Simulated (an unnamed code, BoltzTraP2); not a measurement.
**Ba2TeSe (invented, alpha-NaFeO2 type): deformation potentials from strained cells**

Wanted: volume and shear deformation potentials of Ba2TeSe (invented, alpha-NaFeO2 type), with elastic constants from the same runs. The cell was relaxed beforehand at this level; its volume lies 6.3 % under that of the starting entry.

Calculated with the unnamed code; DFT PBEsol, scalar-relativistic, plane waves, PAW.

### 1. Set-up

The structure is trigonal, space group R-3m (No. 166). Conventional cell: a = 4.761 Å, b = 4.761 Å, c = 23.423 Å, α = 90.00°, β = 90.00°, γ = 120.00°. Nearest to Se lie 6 Ba at 3.31 Å. Te has 6 Ba at 3.44 Å nearest. Ba has 3 Se at 3.31 Å and 3 Te at 3.44 Å nearest. Farther neighbours and most contacts between anions are not listed.

Structure file:

```cif
data_structure
_symmetry_space_group_name_H-M 'R-3m:H'
_symmetry_Int_Tables_number 166
_cell_length_a 4.7610
_cell_length_b 4.7610
_cell_length_c 23.4231
_cell_angle_alpha 90.000
_cell_angle_beta 90.000
_cell_angle_gamma 120.000
_cell_volume 459.80
loop_
_atom_site_label
_atom_site_type_symbol
_atom_site_symmetry_multiplicity
_atom_site_Wyckoff_symbol
_atom_site_fract_x
_atom_site_fract_y
_atom_site_fract_z
_atom_site_occupancy
Se1 Se 3 a 0.00000 0.00000 0.00000 1
Te1 Te 3 b 0.66667 0.33333 0.83333 1
Ba1 Ba 6 c 0.33333 0.66667 0.92162 1
```

### 2. Tight relaxation

The runs that follow take small differences, which need a base closer to rest than an ordinary relaxation gives.

File input.yaml:

```yaml
crystal:
  lattice:
    - [2.3804877576, 1.3743750841, 7.8076959389]
    - [-2.3804877576, 1.3743750841, 7.8076959389]
    - [0.0, -2.7487506588, 7.8076958525]
  atoms:
    - { symbol: Se, position: [1.0, 0.0, 0.0] }
    - { symbol: Te, position: [0.5, 0.5, 0.5] }
    - { symbol: Ba, position: [0.2549509696, 0.2549509696, 0.2549509696] }
    - { symbol: Ba, position: [0.7450490304, 0.7450490304, 0.7450490304] }
kpoints:
  mp_grid: { grid: [9, 9, 9] }
hamiltonian:
  xc: pbesol
scf:
  occupations: { method: fixed }
output:
  forces: true
  stress: true
  eigenvalues: true
relax:
  adjacent_minimum: "off"
  f_tol: 0.001
  max_steps: 60
  cell: { stress_tol: 0.01 }
```

The run is started by

```bash
dft run input.yaml --threads 2 --pin off --max-ram 5120MiB --backend cpu --events-out ev --progress --plain --runs-dir out
```

Numbers of over 12 decimals in the logs are rounded to 6 here.

The log of the run:

```text
[...]
cell:  # Å, volume = 153.2659 Å³
    - [2.380488, 1.374375, 7.807696]
    - [-2.380488, 1.374375, 7.807696]
    - [0.0, -2.748751, 7.807696]
  atoms:
    - { symbol: Se, position: [1.0, 0.0, 5.551115123125783e-17] }
    - { symbol: Te, position: [0.5, 0.5, 0.5] }
    - { symbol: Ba, position: [0.2549509696, 0.2549509696, 0.254951] }
    - { symbol: Ba, position: [0.7450490304, 0.7450490304, 0.7450490304] }
[key lines of the parts left out:]
SCF converged after 5 iterations
Free energy (F): -24058.625993 eV
Fermi energy:    6.686269 eV
P = ⅓ Tr σ = -0.0017 GPa (-0.017 kbar)
```

The job ended after 9.5 s (2 threads of AMD EPYC 9R45, shared host; peak memory 0.73 GiB; 19 s of CPU time).

Little changed from the start: no atom moved by 0.005 Å and no cell edge by 0.1 %.

Numbers from this step:

```yaml
free_energy: -24058.6260 eV
pressure: -0.001748 GPa
energy_per_atom: -6014.6565 eV
volume_per_atom: 38.32 Å³
vbm_k: 0, 0, 0
cbm_k: 0.1111, -0.4444, -0.4444
gap_on_the_ground_state_mesh: 1.546 eV
direct_gap_on_the_ground_state_mesh: 1.861 eV
```

### 3. Curvature at the band edges

The curvature is taken from levels at small steps around each extremum, in 13 directions and at two step lengths.

File input.yaml:

```yaml
crystal:
  lattice:
    - [2.3804877576, 1.3743750841, 7.8076959389]
    - [-2.3804877576, 1.3743750841, 7.8076959389]
    - [0.0, -2.7487506589, 7.8076958525]
  atoms:
    - { symbol: Se, position: [1.0, 0.0, 0.0] }
    - { symbol: Te, position: [0.5, 0.5, 0.5] }
    - { symbol: Ba, position: [0.2549509696, 0.2549509696, 0.2549509696] }
    - { symbol: Ba, position: [0.7450490304, 0.7450490304, 0.7450490304] }
kpoints:
  mp_grid: { grid: [9, 9, 9] }
hamiltonian:
  xc: pbesol
scf:
  occupations: { method: gaussian, width: 0.01 }
  n_extra_bands: 10
output:
  eigenvalues: true
  eigenstates:
    kpoints:
      - [0.0, -0.5, -0.5]
      - [0.003030931, -0.503030931, -0.5]
      - [0.001749909, -0.498250091, -0.503499818]
      - [0.009941067, -0.490058933, -0.490058933]
      - [0.003380564, -0.50090582, -0.502474745]
      - [0.00090582, -0.503380564, -0.497525255]
      - [0.009172588, -0.495113796, -0.492970604]
      - [-0.004886204, -0.509172588, -0.507029396]
      [... 151 more points cut here ...]
checkpoint:
  read: start.run
  write: ck
  compress: false
  write_wavefunctions: false
  write_every: 100000
```

The log of the run:

```text
Warning: checkpoint.read: basis.xc_grid differs: saved 2, current 1 (points along each axis for each point of the dense box; where the key is left out runs that use forces, runs that use the stress, dielectric runs by a finite field, finite-displacement phonons, runs of phonons.displacement_patterns under a GGA or a meta-GGA, phonons by method: dfpt, dielectric runs by the response, runs on support functions, runs on [...]
[...]
--- Band table (eV; the first three rows and the last of 85) ---
  k-point 0: bands = [... 22 lower, 5.3582, 6.5481, 6.6863, 6.6863, 9.4821, 9.7913, 9.7913, 9.7980, ... 6 higher]
  k-point 1: bands = [... 22 lower, 5.4037, 6.2086, 6.4540, 6.5921, 9.6523, 9.7704, 10.0377, 10.0946, ... 6 higher]
  k-point 2: bands = [... 22 lower, 5.4630, 5.7611, 6.1821, 6.3949, 9.4041, 10.2048, 10.5335, 10.6606, ... 6 higher]
  k-point 84: bands = [... 22 lower, 5.5383, 5.8495, 6.2499, 6.3147, 9.4867, 9.9375, 10.4013, 10.6268, ... 6 higher]
[key lines of the parts left out:]
SCF converged after 2 iterations
Free energy (F): -24058.626000 eV
Fermi energy:    7.459489 eV
```

It took 9.6 s on 2 threads; peak memory 0.74 GiB; 19 s of CPU time.

This step gave:

* gap: 1.515 eV
* gap on the ground-state mesh: 1.547 eV
* least direct gap at the extrema: 1.830 eV

Principal masses from central differences at 0.008 and 0.03 1/Å; none where several bands meet, where no mass tensor could be fitted or where the gap at the point is too small for a parabola; further search points (duplicates, points on the flank of a listed extremum, points without a mass tensor) are left out. Band extrema:

| band | point | k1 | k2 | k3 | valleys in the zone | degeneracy | E - E_VBM (eV) | direct gap there (eV) | m1 (m_e) | m2 (m_e) | m3 (m_e) | DOS mass of one valley (m_e) | conductivity mass (m_e) | non-parabolicity (1/eV) |
| --- | --- | --- | --- | --- | --- | --- | --- | --- | --- | --- | --- | --- | --- | --- |
| conduction | F | 0 | -0.5 | -0.5 | 3 | 1 | 1.515 | 1.83 | 0.27 | 0.282 | 1.31 | 0.463 | 0.374 | - |
| valence | Γ | 0 | 0 | 0 | 1 | 2 | 0 | 2.796 | - | - | - | - | - | - |

The refined gap is 1.515 eV, 31 meV under the value on the ground-state mesh, which misses an extremum. Spin–orbit coupling is left out, and with these heavy atoms it can move the edges and change the masses.

### 4. Strained cell: uniform, +0.5 %

Uniform scaling of the cell gives the volume potentials and the stiffness against it.

The cell differs from the one that the last finished run ended in (a 8.277 → 8.319 Å, b 8.277 → 8.319 Å, c 8.277 → 8.319 Å).

File input.yaml:

```yaml
crystal:
  lattice:
    - [2.3923901964, 1.3812469595, 7.8467344186]
    - [-2.3923901964, 1.3812469595, 7.8467344186]
    - [0.0, -2.7624944122, 7.8467343318]
  atoms:
    - { symbol: Se, position: [1.0, 0.0, 0.0] }
    - { symbol: Te, position: [0.5, 0.5, 0.5] }
    - { symbol: Ba, position: [0.2549509696, 0.2549509696, 0.2549509696] }
    - { symbol: Ba, position: [0.7450490304, 0.7450490304, 0.7450490304] }
kpoints:
  mp_grid: { grid: [6, 6, 6] }
hamiltonian:
  xc: pbesol
scf:
  occupations: { method: gaussian, width: 0.01 }
  n_extra_bands: 8
output:
  forces: true
  stress: true
  eigenvalues: true
  eigenstates:
    kpoints: [[0.0, 0.5, 0.5], [0.5, 0.0, 0.5], [0.5, 0.5, 0.0], [0.0, 0.0, 0.0]]
  write_potential: true
  volumetric_format: npy
relax:
  adjacent_minimum: "off"
  f_tol: 0.002
  max_steps: 30
```

The log of the run:

```text
[...]
--- Relaxed structure (3 steps of the walk, 2 accepted, 0 SCFs on fresh bases) ---
  F+E_penalty+E_count = -24058.62166762 eV   max|allowed force component| = 1.227e-5 eV/Å
  atoms:
    - { symbol: Se, position: [1.0, -5.551115123125783e-17, -5.551115123125783e-17] }
    - { symbol: Te, position: [0.500000, 0.500000, 0.500000] }
    - { symbol: Ba, position: [0.254900, 0.254900, 0.254900] }
    - { symbol: Ba, position: [0.745100, 0.745100, 0.745100] }
[key lines of the parts left out:]
SCF converged after 5 iterations
Free energy (F): -24058.621668 eV
Fermi energy:    7.301289 eV
P = ⅓ Tr σ = -0.5168 GPa (-5.168 kbar)
```

Run time: 6.5 s. Hardware: 2 threads; peak memory 0.59 GiB; 13 s of CPU time.

No atom moved by 0.005 Å in the relaxation.

From the run's Fermi level; bands 1 to 26 are filled. Levels at the listed points:

| k1 | k2 | k3 | band 24 (eV) | band 25 (eV) | band 26 (eV) | band 27 (eV) | band 28 (eV) | band 29 (eV) |
| --- | --- | --- | --- | --- | --- | --- | --- | --- |
| 0 | 0.5 | 0.5 | -1.802 | -1.183 | -1.09 | 0.7734 | 3.511 | 4.084 |
| 0.5 | 0 | 0.5 | -1.802 | -1.183 | -1.09 | 0.7734 | 3.511 | 4.084 |
| 0.5 | 0.5 | 0 | -1.802 | -1.183 | -1.09 | 0.7734 | 3.511 | 4.084 |
| 0 | 0 | 0 | -0.9089 | -0.7733 | -0.7733 | 1.966 | 2.338 | 2.338 |

The pressure is -0.52 GPa.

### 5. Strained cell: uniform, -0.5 %

The same strain reversed: the difference of the two runs gives the linear term.

The cell differs from the one that the last finished run ended in (a 8.319 → 8.236 Å, b 8.319 → 8.236 Å, c 8.319 → 8.236 Å).

input.yaml, as its differences from that of step 4:

```diff
@@ -2,5 +2,5 @@
   lattice:
-    - [2.3923901964, 1.3812469595, 7.8467344186]
-    - [-2.3923901964, 1.3812469595, 7.8467344186]
-    - [0.0, -2.7624944122, 7.8467343318]
+    - [2.3685853188, 1.3675032087, 7.7686574592]
+    - [-2.3685853188, 1.3675032087, 7.7686574592]
+    - [0.0, -2.7350069056, 7.7686573733]
   atoms:
```

The log of the run:

```text
[...]
Crystal: 4 atoms, lattice volume = 150.978 Å³
Basis set: ecut = 420 eV, 2935 PW (Γ), FFT grids on a1−a2, a2, −a2+a3, exchange–correlation on 64×120×64 points (8 copies of the dense FFT grid, shifted against one another)
Bands: 34, of which v1, the nominal top of the filled ones, is band 26 counted from 1 (25 counted from 0)
Symmetry: 12 space group operations
[...]
--- Relaxed structure (3 steps of the walk, 2 accepted, 0 SCFs on fresh bases) ---
  F+E_penalty+E_count = -24058.62150610 eV   max|allowed force component| = 6.469e-6 eV/Å
  atoms:
    - { symbol: Se, position: [1.0, 0.0, -5.551115123125783e-17] }
    - { symbol: Te, position: [0.5, 0.5, 0.5] }
    - { symbol: Ba, position: [0.254994, 0.254994, 0.254994] }
    - { symbol: Ba, position: [0.745006, 0.745006, 0.745006] }
[key lines of the parts left out:]
SCF converged after 5 iterations
Free energy (F): -24058.621506 eV
Fermi energy:    7.589730 eV
P = ⅓ Tr σ = 0.5577 GPa (5.577 kbar)
```

Wall time 6.5 s (2 threads); peak memory 0.6 GiB; 12 s of CPU time.

No atom moved by 0.005 Å in the relaxation.

From the run's Fermi level; bands 1 to 26 are filled. Levels at the listed points:

| k1 | k2 | k3 | band 24 (eV) | band 25 (eV) | band 26 (eV) | band 27 (eV) | band 28 (eV) | band 29 (eV) |
| --- | --- | --- | --- | --- | --- | --- | --- | --- |
| 0 | 0.5 | 0.5 | -1.765 | -1.148 | -1.053 | 0.7411 | 3.589 | 4.176 |
| 0.5 | 0 | 0.5 | -1.765 | -1.148 | -1.053 | 0.7411 | 3.589 | 4.176 |
| 0.5 | 0.5 | 0 | -1.765 | -1.148 | -1.053 | 0.7411 | 3.589 | 4.176 |
| 0 | 0 | 0 | -0.8817 | -0.741 | -0.741 | 2.111 | 2.356 | 2.356 |

The pressure is 0.56 GPa.

### 6. Strained cell: along x, +0.5 %

A stretch along x gives the potentials and stresses for that axis.

The cell differs from the one that the last finished run ended in (a 8.236 → 8.281 Å, b 8.236 → 8.281 Å, c 8.236 → 8.277 Å).

input.yaml, as its differences from that of step 5:

```diff
@@ -2,5 +2,5 @@
   lattice:
-    - [2.3685853188, 1.3675032087, 7.7686574592]
-    - [-2.3685853188, 1.3675032087, 7.7686574592]
-    - [0.0, -2.7350069056, 7.7686573733]
+    - [2.3923901964, 1.3743750841, 7.8076959389]
+    - [-2.3923901964, 1.3743750841, 7.8076959389]
+    - [0.0, -2.7487506589, 7.8076958525]
   atoms:
```

The log of the run:

```text
[...]
Crystal: 4 atoms, lattice volume = 154.032 Å³
Basis set: ecut = 420 eV, 2961 PW (Γ), FFT grids on a1−a2, a2, −a2+a3, exchange–correlation on 64×120×64 points (8 copies of the dense FFT grid, shifted against one another)
Bands: 34, of which v1, the nominal top of the filled ones, is band 26 counted from 1 (25 counted from 0)
Symmetry: 4 space group operations
[...]
--- Relaxed structure (3 steps of the walk, 3 accepted, 0 SCFs on fresh bases) ---
  F+E_penalty+E_count = -24058.62472879 eV   max|allowed force component| = 1.401e-4 eV/Å
  atoms:
    - { symbol: Se, position: [1.0, 0.0, -5.551115123125783e-17] }
    - { symbol: Te, position: [0.5, 0.5, 0.500000] }
    - { symbol: Ba, position: [0.254777, 0.254777, 0.255266] }
    - { symbol: Ba, position: [0.745223, 0.745223, 0.744734] }
[key lines of the parts left out:]
SCF converged after 4 iterations
Free energy (F): -24058.624729 eV
Fermi energy:    7.398140 eV
P = ⅓ Tr σ = -0.1750 GPa (-1.750 kbar)
```

The job ended after 12 s (2 threads; peak memory 0.69 GiB).

Hardly anything moved in the relaxation; the energy changed by under 0.2 meV an atom.

From the run's Fermi level; bands 1 to 26 are filled. Levels at the listed points:

| k1 | k2 | k3 | band 24 (eV) | band 25 (eV) | band 26 (eV) | band 27 (eV) | band 28 (eV) | band 29 (eV) |
| --- | --- | --- | --- | --- | --- | --- | --- | --- |
| 0 | 0.5 | 0.5 | -1.796 | -1.172 | -1.078 | 0.7614 | 3.536 | 4.11 |
| 0.5 | 0 | 0.5 | -1.796 | -1.172 | -1.078 | 0.7614 | 3.536 | 4.11 |
| 0.5 | 0.5 | 0 | -1.785 | -1.169 | -1.095 | 0.7603 | 3.534 | 4.115 |
| 0 | 0 | 0 | -0.897 | -0.7766 | -0.7603 | 2.015 | 2.318 | 2.352 |

### 7. Strained cell: along x, -0.5 %

The same strain reversed: the difference of the two runs gives the linear term.

The cell differs from the one that the last finished run ended in (γ 33.6 → 33.3°; other edges change by under 0.2 %).

input.yaml, as its differences from that of step 6:

```diff
@@ -2,4 +2,4 @@
   lattice:
-    - [2.3923901964, 1.3743750841, 7.8076959389]
-    - [-2.3923901964, 1.3743750841, 7.8076959389]
+    - [2.3685853188, 1.3743750841, 7.8076959389]
+    - [-2.3685853188, 1.3743750841, 7.8076959389]
     - [0.0, -2.7487506589, 7.8076958525]
```

The log of the run:

```text
[...]
Crystal: 4 atoms, lattice volume = 152.500 Å³
Basis set: ecut = 420 eV, 2945 PW (Γ), FFT grids on a1−a2, a2, −a2+a3, exchange–correlation on 64×120×64 points (8 copies of the dense FFT grid, shifted against one another)
Bands: 34, of which v1, the nominal top of the filled ones, is band 26 counted from 1 (25 counted from 0)
Symmetry: 4 space group operations
[...]
--- Relaxed structure (2 steps of the walk, 2 accepted, 0 SCFs on fresh bases) ---
  F+E_penalty+E_count = -24058.62469686 eV   max|allowed force component| = 8.411e-4 eV/Å
  atoms:
    - { symbol: Se, position: [1.0, -5.551115123125783e-17, 0.0] }
    - { symbol: Te, position: [0.500000, 0.500000, 0.500000] }
    - { symbol: Ba, position: [0.255086, 0.255086, 0.254704] }
    - { symbol: Ba, position: [0.744914, 0.744914, 0.745296] }
[key lines of the parts left out:]
SCF converged after 4 iterations
Free energy (F): -24058.624697 eV
Fermi energy:    7.498523 eV
P = ⅓ Tr σ = 0.1827 GPa (1.827 kbar)
```

Elapsed: 8.6 s, on 2 threads; peak memory 0.69 GiB.

No atom moved by 0.005 Å in the relaxation.

From the run's Fermi level; bands 1 to 26 are filled. Levels at the listed points:

| k1 | k2 | k3 | band 24 (eV) | band 25 (eV) | band 26 (eV) | band 27 (eV) | band 28 (eV) | band 29 (eV) |
| --- | --- | --- | --- | --- | --- | --- | --- | --- |
| 0 | 0.5 | 0.5 | -1.781 | -1.168 | -1.074 | 0.7457 | 3.555 | 4.139 |
| 0.5 | 0 | 0.5 | -1.781 | -1.168 | -1.074 | 0.7457 | 3.555 | 4.139 |
| 0.5 | 0.5 | 0 | -1.792 | -1.171 | -1.056 | 0.7467 | 3.557 | 4.137 |
| 0 | 0 | 0 | -0.902 | -0.7624 | -0.7456 | 2.051 | 2.331 | 2.346 |

### 8. Strained cell: along z, +0.5 %

A stretch along z gives the potentials and stresses for that axis.

The cell differs from the one that the last finished run ended in (a 8.274 → 8.314 Å, b 8.274 → 8.314 Å, c 8.277 → 8.314 Å).

input.yaml, as its differences from that of step 7:

```diff
@@ -2,5 +2,5 @@
   lattice:
-    - [2.3685853188, 1.3743750841, 7.8076959389]
-    - [-2.3685853188, 1.3743750841, 7.8076959389]
-    - [0.0, -2.7487506589, 7.8076958525]
+    - [2.3804877576, 1.3743750841, 7.8467344186]
+    - [-2.3804877576, 1.3743750841, 7.8467344186]
+    - [0.0, -2.7487506589, 7.8467343318]
   atoms:
```

The log of the run:

```text
[...]
Crystal: 4 atoms, lattice volume = 154.032 Å³
Basis set: ecut = 420 eV, 2967 PW (Γ), FFT grids on a1−a2, a2, −a2+a3, exchange–correlation on 64×120×64 points (8 copies of the dense FFT grid, shifted against one another)
Bands: 34, of which v1, the nominal top of the filled ones, is band 26 counted from 1 (25 counted from 0)
Symmetry: 12 space group operations
[...]
--- Relaxed structure (3 steps of the walk, 2 accepted, 0 SCFs on fresh bases) ---
  F+E_penalty+E_count = -24058.62480155 eV   max|allowed force component| = 2.676e-5 eV/Å
  atoms:
    - { symbol: Se, position: [1.0, 5.551115123125783e-17, 5.551115123125783e-17] }
    - { symbol: Te, position: [0.500000, 0.500000, 0.500000] }
    - { symbol: Ba, position: [0.254916, 0.254916, 0.254916] }
    - { symbol: Ba, position: [0.745084, 0.745084, 0.745084] }
[key lines of the parts left out:]
SCF converged after 4 iterations
Free energy (F): -24058.624802 eV
Fermi energy:    7.400201 eV
P = ⅓ Tr σ = -0.1761 GPa (-1.761 kbar)
```

Run time: 6.2 s. Hardware: 2 threads; peak memory 0.58 GiB.

(Part 1 of 2 ends here.)

[Launcher and loader lines and one remark on files are left out of these logs.]

[Logs are printed without paths, hosts, clocks, repeated set-up lines and the standing remarks that a program may print on its own settings, such as how far it seeks lower states.]

[Hosts, paths, dates, database ids (printed as entryN), source tags and the programs' standing remarks are cut or masked in the printed files.]
